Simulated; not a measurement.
**How many bands does the GW gap of MoSSe/MoSSe (multilayer of trigonal-prismatic sheets) need?**

How do accuracy and time trade against each other in G0W0 on MoSSe/MoSSe (multilayer of trigonal-prismatic sheets)?

Main program and level: unnamed code; G0W0 on PBE, plane waves, PAW; PAW set soft_1.

### 1. The starting structure

The cell holds 6 atoms: 2 Mo, 2 S and 2 Se. Its edges and angles: a = 3.214 Å, b = 3.214 Å, c = 42.100 Å, α = 90.0°, β = 90.0°, γ = 120.0°. Regions: layer 1 (MoSSe), 3 atoms (1 Mo, 1 S and 1 Se); layer 2 (MoSSe), 3 atoms (1 Mo, 1 S and 1 Se). Vacuum lies along c.

The structure was relaxed with PBE-D3(BJ). The runs that relaxed it are not among those shown. The Coulomb interaction is cut off across the vacuum.

### 2. 200 empty bands, screening to 38 eV

G0W0 replaces the xc potential by the self-energy, built once from these orbitals. Only a window of levels is corrected, while the sums run over the empty bands that the input names. This step takes PAW set soft_1 files.

input.yaml

```yaml
crystal:
  lattice:
    - [3.2141755391, 0.0, 0.0]
    - [-1.6070877696, 2.7835576691, 0.0]
    - [0.0, 0.0, 42.1]
  atoms:
    - { symbol: Mo, position: [0.3333333333, 0.6666666667, 0.4283085955] }
    - { symbol: S, position: [0.6666666667, 0.3333333333, 0.4647257967] }
    - { symbol: Se, position: [0.6666666667, 0.3333333333, 0.387709423] }
    - { symbol: Mo, position: [0.6666666667, 0.3333333333, 0.5758480791] }
    - { symbol: S, position: [0.3333333333, 0.6666666667, 0.612290577] }
    - { symbol: Se, position: [0.3333333333, 0.6666666667, 0.5352626434] }
  periodic: [true, true, false]
kpoints:
  mp_grid: { grid: [9, 9, 1] }
hamiltonian:
  xc: pbe
  pseudopotentials: { kind: paw, paw: { folder: soft_1 } }
scf:
  occupations: { method: fixed }
gw:
  n_empty_bands: 200
  ecut_chi: 38
  qp_bands: [v2, c2]
  qp_kpoints: band_edges
  screening: { model: contour_deformation }
```

Run with:

```console
dft run input.yaml --threads 2 --pin off --max-ram 73728MiB --backend cuda --events-out ev --progress --plain --runs-dir out --devices 1 --max-vram 13GiB
```

Numbers of over 12 decimals in the logs are rounded to 6 here.

Log:

```text
GPUs: using 1 of 1 available (devices: 1).
Engine: dft, x86_64-unknown-linux-gnu
Pseudopotentials: kind: paw
Pseudopotential: Mo, paw, valence charge 14, recommended cutoff 420 eV (normal), soft_1/Mo.paw
Pseudopotential: S, paw, valence charge 6, recommended cutoff 420 eV (normal), soft_1/S.paw
Pseudopotential: Se, paw, valence charge 16, recommended cutoff 420 eV (normal), soft_1/Se.paw
Functional definition: PBE
  parameter kappa = 0.804
  parameter beta = 0.066725
  exchange = pbe_x(kappa = kappa, mu = beta*pi^2/3)
  correlation = pbe_c(beta = beta)
device memory: the entry about to start is reckoned to put 3.1 GiB on a device that reports 44.5 GiB free (of which the cap on the GPU budget leaves the run 13.0 GiB)
GPU FFT provider: cuFFT
GPU libraries: cuBLAS 13.8.2, cuFFT 12.4.0, cuSOLVER 12.3.4
Crystal: 6 atoms, lattice volume = 376.662 Å³
Basis set: ecut = 420 eV, 7473 PW (Γ)
Bands: 44, of which v1, the nominal top of the filled ones, is band 36 counted from 1 (35 counted from 0)
Symmetry: 6 space group operations
Space group: P3m1 (ITA 156), of the structure as read, at distance tolerance 7.2e-5 Å
k-points: 12 of 81 (time reversal used)
Non-local potential: Mo, projectors of the file, l = 0: 3, l = 1: 2, l = 2: 2, l = 3: 1
Non-local potential: S, projectors of the file, l = 0: 2, l = 1: 2, l = 2: 1
Non-local potential: Se, projectors of the file, l = 0: 2, l = 1: 2, l = 2: 3, l = 3: 1
PAW form: soft (Blöchl's): semilocal exchange-correlation on the pseudo side does not see the compensation charge
PAW one-centre angular grid: Mo, 590 points (default); XC on 64 Gauss nodes
PAW one-centre angular grid: S, 110 points (default); XC on 64 Gauss nodes
PAW one-centre angular grid: Se, 590 points (default); XC on 64 Gauss nodes
Initial density: superposition of atomic densities (neutral atoms: chi_scale 0, normalization atom)
Initial wavefunctions: pseudopotential atomic-orbital guess
GPU buffer pool allocated for 165888 grid points (all kernels)
GPU transforms: local potential and band sums: pruned to the plane-wave sphere, on 24×24×288
Functional: x = pbe(κ = 0.804, μ = 0.219515), c = pbe(β = 0.066725)
SCF iter   1: F=—  HF=-22661.416795 eV  |F-HF|=—  |Δ(HF+E_count)|=         —  Δρ=4.30e-2  dr2=1.09e1  ethr=3.10e-3  ⟨swp⟩=7.1  Hψ=2567  notcnv=0  defer=61
preconditioner: auto → Resta (q_TF=auto, 2.071 Å⁻¹)  ε∞=2.7  [insulator: Δε(μ)=1.226 eV  Ē_g=8.706 eV  n_scr=26 (ndim 8)  ℏωp=11.5 eV  f_vac=0.687  ε∞_Penn≈2.7  vacuum switching on, ρ_ref=5.5e-3 e/Å³]
SCF iter   2: F=—  HF=-22660.167340 eV  |F-HF|=—  |Δ(HF+E_count)|=    1.25e0  Δρ=2.72e-2  dr2=9.09e0  ethr=3.10e-3  ⟨swp⟩=4.8  Hψ=1497  notcnv=0  defer=69
SCF iter   3: F=—  HF=-22659.083205 eV  |F-HF|=—  |Δ(HF+E_count)|=    1.08e0  Δρ=1.17e-2  dr2=4.74e-1  ethr=3.10e-3  ⟨swp⟩=4.4  Hψ=1127  notcnv=0  defer=66
SCF iter   4: F=—  HF=-22658.992102 eV  |F-HF|=—  |Δ(HF+E_count)|=   9.11e-2  Δρ=2.48e-3  dr2=3.36e-2  ethr=6.58e-4  ⟨swp⟩=3.2  Hψ=969  notcnv=0  defer=70
SCF iter   5: F=—  HF=-22658.998855 eV  |F-HF|=—  |Δ(HF+E_count)|=   6.75e-3  Δρ=1.90e-3  dr2=7.17e-2  ethr=4.67e-5  ⟨swp⟩=4.2  Hψ=1124  notcnv=0  defer=72
SCF iter   6: F=—  HF=-22658.992440 eV  |F-HF|=—  |Δ(HF+E_count)|=   6.41e-3  Δρ=4.43e-4  dr2=2.81e-3  ethr=4.67e-5  ⟨swp⟩=3.2  Hψ=772  notcnv=0  defer=72
SCF iter   7: F=—  HF=-22658.992923 eV  |F-HF|=—  |Δ(HF+E_count)|=   4.83e-4  Δρ=4.82e-4  dr2=3.72e-3  ethr=3.90e-6  ⟨swp⟩=3.7  Hψ=1189  notcnv=0  defer=72
SCF iter   8: F=—  HF=-22658.992549 eV  |F-HF|=—  |Δ(HF+E_count)|=   3.74e-4  Δρ=1.12e-4  dr2=1.09e-4  ethr=3.90e-6  ⟨swp⟩=2.8  Hψ=719  notcnv=0  defer=72
SCF iter   9: F=—  HF=-22658.992608 eV  |F-HF|=—  |Δ(HF+E_count)|=   5.94e-5  Δρ=1.24e-4  dr2=5.51e-4  ethr=1.51e-7  ⟨swp⟩=3.7  Hψ=1201  notcnv=0  defer=68
SCF iter  10: F=—  HF=-22658.992568 eV  |F-HF|=—  |Δ(HF+E_count)|=   4.05e-5  Δρ=2.84e-5  dr2=5.45e-6  ethr=1.51e-7  ⟨swp⟩=2.9  Hψ=781  notcnv=0  defer=66
SCF iter  11: F=—  HF=-22658.992567 eV  |F-HF|=—  |Δ(HF+E_count)|=   9.15e-7  Δρ=9.75e-6  dr2=5.63e-7  ethr=7.57e-9  ⟨swp⟩=3.2  Hψ=1144  notcnv=0  defer=68
SCF iter  12: F=—  HF=-22658.992567 eV  |F-HF|=—  |Δ(HF+E_count)|=   1.59e-7  Δρ=4.00e-6  dr2=1.18e-7  ethr=7.81e-10  ⟨swp⟩=3.7  Hψ=1134  notcnv=0  defer=68
SCF iter  13: F=—  HF=-22658.992567 eV  |F-HF|=—  |Δ(HF+E_count)|=   3.39e-8  Δρ=4.08e-6  dr2=1.82e-7  ethr=1.39e-10  ⟨swp⟩=19.0  Hψ=2844  notcnv=0
SCF iter  14: F=-22658.992567 eV  HF=-22658.992567 eV  |F-HF|=1.94e-8  |Δ(HF+E_count)|=   1.89e-8  Δρ=1.54e-6  dr2=2.39e-8  ethr=1.39e-10  ⟨swp⟩=2.0  Hψ=1337  notcnv=0
SCF 1 converged in 14 iterations: F = -22658.992567 eV  dr2 = 2.39e-8
  greatest PAW one-centre occupation: 1.000 electrons in one spin orbital (limit 2), on the Se atom at site 5 (counted from 0), in its partial waves of l = 2
device memory: the entry about to start is reckoned to put 3.8 GiB (of the 3.9 GiB reckoned in all, the device holds 0.1 GiB already) on a device that reports 44.3 GiB free (of which the cap on the GPU budget leaves the run 12.9 GiB)
NSCF: frozen V_eff on 12 k-points
the band table was solved once the SCF had ended and its energy, with any forces and stress, was formed, with the checks that follow a solve (3042 applications of the Hamiltonian). They found nothing against the state; the energy, forces and stress were not computed again (output.eigenvalues in the input reference)
device memory: the entry about to start is reckoned to put 3.8 GiB on a device that reports 44.4 GiB free (of which the cap on the GPU budget leaves the run 13.0 GiB)
NSCF: frozen V_eff on 12 k-points
G₀W₀ screening: q 1/12
[... further progress lines ...]
device memory: the entry about to start is reckoned to put 1.4 GiB on a device that reports 46.2 GiB free (of which the cap on the GPU budget leaves the run 13.0 GiB)
NSCF: frozen V_eff on 1 k-points
SCF converged after 14 iterations
Free energy (F): -22658.992567 eV
Harris-Foulkes:  -22658.992567 eV  (|F-HF|=1.94e-8)
Internal energy: -22658.992567 eV  (E = F + TS)
E sigma→0 (E₀):  -22658.992567 eV
Fermi energy:    -5.138918 eV
--- Per-component energies (eV) ---
  E_band       = -2194.201490
  E_kinetic    = 1279.734064
  E_local      = -357214.358491  (includes V_loc(G=0)·N_el)
  E_nonlocal   = -343.191869
  E_hartree    = 177792.733233
  E_xc         = -702.109410
  E_vxc        = -787.894998  (∫ρ·V_xc dr)
  E_paw        = -11900.364442  (= ΣΔE_a)
  E_vpaw       = -713.943915  (= ΣTr[D̂ρ^β])
  E_aug_tail   = -0.000641  (compensation charges beyond the density's cutoff)
  E_ewald      = 168428.564988
  E_smearing   = -0.000000  (= −TS)
  E_closure    = 0.000000  (closes the sum)
  Σ components = -22658.992567   (vs F -22658.992567, Δ=0.00e0)
--- Band table (eV; the first three rows and the last of 12) ---
  k-point 0: bands = [... 32 lower, -6.4423, -6.4423, -5.7637, -5.1389, -3.0794, -3.0794, -2.7202, -2.7202, ... 4 higher]
  k-point 1: bands = [... 32 lower, -6.6694, -6.4801, -5.7596, -5.3574, -3.3962, -3.1961, -3.0531, -2.7164, ... 4 higher]
  k-point 2: bands = [... 32 lower, -6.7752, -6.7067, -6.3550, -5.8544, -3.9840, -3.4713, -3.3851, -2.8817, ... 4 higher]
  k-point 11: bands = [... 32 lower, -7.9259, -7.4354, -5.9521, -5.3113, -4.2612, -3.6188, -3.2705, -2.5696, ... 4 higher]
--- G₀W₀: contour deformation, 7 samples at zero and on the imaginary axis and 2 off it, 81 q-points, 200 empty bands' worth ---
  eigenvalues of the whole cell's RPA ε∞ on this k-mesh (on a slab, of 1 + 4πα/V) = 1.2518, 5.5032, 5.5032; static W/v taken at q = 0 is 0.352748
  gw.qp_kpoints: band_edges: 12 of 12 stored k-points solved, in 1 pass; an edge of the gap read off the rows below is read off those points alone
    ik  band        ε_KS         Σx   Σc(E_QP)       V_xc       Z   E_QP_lin       E_QP  E_QP is
     0    35     -5.7637   -18.4166     1.5640   -17.1226  0.7329    -5.4951    -5.4937  root
     0    36     -5.1389   -19.2011     1.1352   -18.4955  0.7358    -4.7122    -4.7093  root
     0    37     -3.0794   -13.8774    -3.6253   -18.4972  0.7322    -2.0504    -2.0850  root
     0    38     -3.0794   -13.8774    -3.6253   -18.4972  0.7322    -2.0504    -2.0850  root
     1    35     -5.7596   -18.5879     1.7268   -17.1137  0.7385    -5.5082    -5.5070  root
     1    36     -5.3574   -19.1550     1.2740   -18.2881  0.7323    -4.9531    -4.9502  root
     1    37     -3.3962   -13.5532    -3.4681   -17.9540  0.7385    -2.4335    -2.4635  root
     1    38     -3.1961   -13.9836    -3.6599   -18.6091  0.7306    -2.1963    -2.2306  root
     2    35     -6.3550   -18.6835     1.8753   -17.0446  0.7349    -6.1198    -6.1186  root
     2    36     -5.8544   -19.0495     1.6374   -17.7542  0.7242    -5.5149    -5.5123  root
     2    37     -3.9840   -13.5508    -3.3695   -17.8170  0.7394    -3.0639    -3.0874  root
     2    38     -3.4713   -14.4394    -3.4430   -18.8436  0.7276    -2.4765    -2.5101  root
     3    35     -6.3354   -19.2484     2.1312   -17.3569  0.7350    -6.0970    -6.0957  root
     3    36     -6.2311   -18.6841     1.7348   -17.2412  0.7212    -5.9412    -5.9391  root
     3    37     -3.8673   -14.1704    -3.6408   -18.7661  0.7307    -2.8825    -2.9124  root
     3    38     -3.7524   -15.3783    -3.6055   -20.0349  0.7256    -2.6633    -2.7013  root
     4    35     -6.0237   -18.5999     2.1310   -16.6335  0.7437    -5.8597    -5.8591  root
     4    36     -6.0182   -18.0325     1.6584   -16.5824  0.7324    -5.8109    -5.8099  root
     4    37     -3.7638   -16.4600    -3.9071   -21.5209  0.7186    -2.5610    -2.6100  root
     4    38     -3.4581   -15.1151    -4.0826   -20.2313  0.7152    -2.3796    -2.4244  root
     5    35     -6.0483   -18.7098     1.8490   -17.0941  0.7415    -5.8161    -5.8151  root
     5    36     -5.6568   -19.0950     1.6217   -17.8174  0.7270    -5.3151    -5.3127  root
     5    37     -3.9333   -13.5138    -3.3086   -17.7187  0.7412    -3.0134    -3.0370  root
     5    38     -3.5213   -13.9874    -3.6001   -18.5729  0.7418    -2.5073    -2.5358  root
[...]
10    35     -6.1913   -18.9652     1.1301   -18.2497  0.7319    -5.7798    -5.7768  root
    10    36     -5.5492   -18.9561     1.1168   -18.2640  0.7319    -5.1276    -5.1245  root
    10    37     -3.9795   -15.8141    -3.4820   -20.3505  0.7255    -2.8892    -2.9251  root
    10    38     -3.3625   -15.5173    -3.5398   -20.1056  0.7267    -2.2783    -2.3139  root
    11    35     -5.9521   -18.9921     0.8380   -18.6194  0.7329    -5.4903    -5.4869  root
    11    36     -5.3113   -18.9682     0.8221   -18.6213  0.7332    -4.8395    -4.8361  root
    11    37     -4.2612   -16.1114    -3.2799   -20.4647  0.7293    -3.1564    -3.1879  root
    11    38     -3.6188   -16.1064    -3.2873   -20.4768  0.7287    -2.5024    -2.5356  root
```

Run time: 47 s. Hardware: 1 × NVIDIA H100 80GB HBM3 (shared by 6 runs) with 2 threads of AMD EPYC 7R13 (Zen 3), shared host; peak memory 1.6 GiB; 65 s of CPU time.

Numbers from this step:

```yaml
bands_summed: 236
plane_waves_in_the_screening_matrix: 217
q_points_in_the_mesh: 81
g0w0_gap_on_the_mesh: 1.398 eV
k_of_the_valence_top: 0, 0, 0
k_of_the_conduction_bottom: 0.1111, 0.2222, 0
starting_gap_on_the_mesh: 0.8777 eV
z_at_the_valence_top: 0.7358
z_at_the_conduction_bottom: 0.7405
least_direct_g0w0_gap_on_the_computed_points: 1.648 eV
```

The gap on the mesh goes from 0.88 eV to 1.40 eV, a correction of +0.52 eV, though a band edge has moved to another state.

### 3. 500 empty bands, screening to 70 eV

Bands and screening cutoff are moved together, since each hides the error of the other.

input.yaml: that of step 2 with these lines changed.

```diff
@@ -20,5 +20,6 @@
   occupations: { method: fixed }
+  convergence: { dr2_threshold: 1.0e-10 }
 gw:
-  n_empty_bands: 200
-  ecut_chi: 38
+  n_empty_bands: 500
+  ecut_chi: 70.0
   qp_bands: [v2, c2]
```

Log:

```text
GPUs: using 1 of 1 available (devices: 1).
[...]
GPU FFT provider: cuFFT
GPU libraries: cuBLAS 13.8.2, cuFFT 12.4.0, cuSOLVER 12.3.4
Crystal: 6 atoms, lattice volume = 376.662 Å³
Basis set: ecut = 420 eV, 7473 PW (Γ)
Bands: 44, of which v1, the nominal top of the filled ones, is band 36 counted from 1 (35 counted from 0)
Symmetry: 6 space group operations
[...]
k-points: 12 of 81 (time reversal used)
[...]
GPU buffer pool allocated for 165888 grid points (all kernels)
[...]
SCF iter   1: F=—  HF=-22661.416795 eV  |F-HF|=—  |Δ(HF+E_count)|=         —  Δρ=4.30e-2  dr2=1.09e1  ethr=3.10e-3  ⟨swp⟩=7.1  Hψ=2567  notcnv=0  defer=61
[...]
SCF iter  18: F=-22658.992567 eV  HF=-22658.992567 eV  |F-HF|=2.04e-10  |Δ(HF+E_count)|=  8.73e-11  Δρ=4.58e-8  dr2=1.01e-11  ethr=1.00e-12  ⟨swp⟩=2.4  Hψ=1412  notcnv=0
SCF 1 converged in 18 iterations: F = -22658.992567 eV  dr2 = 1.01e-11
[...]
NSCF: frozen V_eff on 12 k-points
[...]
G₀W₀ screening: q 1/12
[... further progress lines ...]
[...]
SCF converged after 18 iterations
Free energy (F): -22658.992567 eV
[...]
Internal energy: -22658.992567 eV  (E = F + TS)
E sigma→0 (E₀):  -22658.992567 eV
Fermi energy:    -5.138857 eV
[...]
--- Band table (eV; the first three rows and the last of 12) ---
  k-point 0: bands = [... 32 lower, -6.4422, -6.4422, -5.7636, -5.1389, -3.0794, -3.0794, -2.7202, -2.7202, ... 4 higher]
  k-point 1: bands = [... 32 lower, -6.6693, -6.4800, -5.7596, -5.3573, -3.3961, -3.1961, -3.0531, -2.7163, ... 4 higher]
  k-point 2: bands = [... 32 lower, -6.7752, -6.7067, -6.3549, -5.8543, -3.9840, -3.4712, -3.3851, -2.8816, ... 4 higher]
  k-point 11: bands = [... 32 lower, -7.9258, -7.4354, -5.9520, -5.3112, -4.2612, -3.6187, -3.2705, -2.5695, ... 4 higher]
[...]
0    35     -5.7636   -18.4166     1.2529   -17.1227  0.7257    -5.8047    -5.8047  root
     0    36     -5.1389   -19.2011     0.7863   -18.4955  0.7279    -5.0582    -5.0581  root
     0    37     -3.0794   -13.8775    -3.9673   -18.4973  0.7240    -2.4131    -2.4269  root
     0    38     -3.0794   -13.8775    -3.9673   -18.4973  0.7240    -2.4131    -2.4269  root
     1    35     -5.7596   -18.5880     1.4033   -17.1138  0.7310    -5.8305    -5.8304  root
     1    36     -5.3573   -19.1549     0.9371   -18.2881  0.7245    -5.2872    -5.2870  root
     1    37     -3.3961   -13.5532    -3.7949   -17.9540  0.7313    -2.7790    -2.7902  root
     1    38     -3.1961   -13.9836    -3.9927   -18.6091  0.7224    -2.5501    -2.5633  root
[...]
11    35     -5.9520   -18.9921     0.5040   -18.6194  0.7259    -5.8210    -5.8208  root
    11    36     -5.3112   -18.9682     0.4823   -18.6213  0.7261    -5.1762    -5.1759  root
    11    37     -4.2612   -16.1114    -3.6406   -20.4647  0.7210    -3.5357    -3.5485  root
    11    38     -3.6187   -16.1063    -3.6524   -20.4768  0.7204    -2.8878    -2.9006  root
```

Elapsed: 2.5 min, on 1 × NVIDIA H100 80GB HBM3 (shared by 6 runs) with 2 threads; peak memory 2.6 GiB.

Numbers from this step:

```yaml
bands_summed: 536
plane_waves_in_the_screening_matrix: 489
q_points_in_the_mesh: 81
g0w0_gap_on_the_mesh: 1.438 eV
k_of_the_valence_top: 0, 0, 0
k_of_the_conduction_bottom: 0.1111, 0.2222, 0
starting_gap_on_the_mesh: 0.8777 eV
z_at_the_valence_top: 0.7279
z_at_the_conduction_bottom: 0.7335
least_direct_g0w0_gap_on_the_computed_points: 1.627 eV
```

Against the run with 9×9×1 mesh, 200 empty bands, screening to 38 eV, PAW set soft_1 files, the gap moves by +0.04 eV.

### 4. The runs together

Times are wall times on 1 × NVIDIA H100 80GB HBM3 (shared by 6 runs) with 2 threads of AMD EPYC 7R13 (Zen 3), shared host, good to a factor of about two.

```csv
mesh,files,frequency,bands summed,cutoff (eV),start (eV),G0W0 (eV),time,host memory (GiB)
9×9×1,PAW set soft_1,contour deformation,236,38,0.878,1.398,47 s,1.6
9×9×1,PAW set soft_1,contour deformation,536,70,0.878,1.438,2.5 min,2.6
```

How the two edges are built up, in eV (the quasiparticle level is the starting level plus Σx plus Σc less Vxc):

```csv
run,edge,start,Σx,Σc,Vxc,Z,QP
236 bands,valence top,-5.14,-19.20,1.14,-18.50,0.74,-4.71
236 bands,conduction bottom,-4.20,-13.72,-3.27,-17.88,0.74,-3.31
536 bands,valence top,-5.14,-19.20,0.79,-18.50,0.73,-5.06
536 bands,conduction bottom,-4.20,-13.72,-3.58,-17.88,0.73,-3.62
```

 Where G0W0 reorders the edges (236 bands and 536 bands), the two states listed lie further apart at the start than the starting gap.

### 5. Outcome

- 236 bands, 38 eV: 1.398 eV
- 536 bands, 70 eV: 1.438 eV
- estimated limit in bands and cutoff: 1.47 eV
- mesh and start: 9×9×1, PBE

A line in one over the bands through the two rungs gives 1.47 eV, +0.03 eV from the top rung; with two points alone it is an unchecked estimate. The rungs stand 0.07 eV (236 bands) and 0.03 eV (536 bands) from it. From 236 to 536 bands the gap moves by +0.04 eV while the time grows 3.2-fold. Σc changes by −0.35 eV at the valence top and −0.31 eV at the conduction bottom, so the levels themselves move more than the gap between them. The mesh in the plane is coarse for a sheet; gap and any exciton binding can still move on denser ones. The many-body steps are scalar-relativistic: spin-orbit coupling is not in them.

[Paths, hosts, dates, memory and timing lines, banners, echoed tables and standing remarks are left out of the program output.]

[Logs are printed without paths, hosts, clocks, repeated set-up lines and the standing remarks that a program may print on its own settings, such as how far it seeks lower states.]

[Runs of the session that timed out or met a known fault of the program may be left out.]

[Cells called generated may have been cut or substituted from an entry of the Crystallography Open Database or the Materials Project.]

[Hosts, paths, dates, database ids (printed as entryN), source tags and the programs' standing remarks are cut or masked in the printed files.]
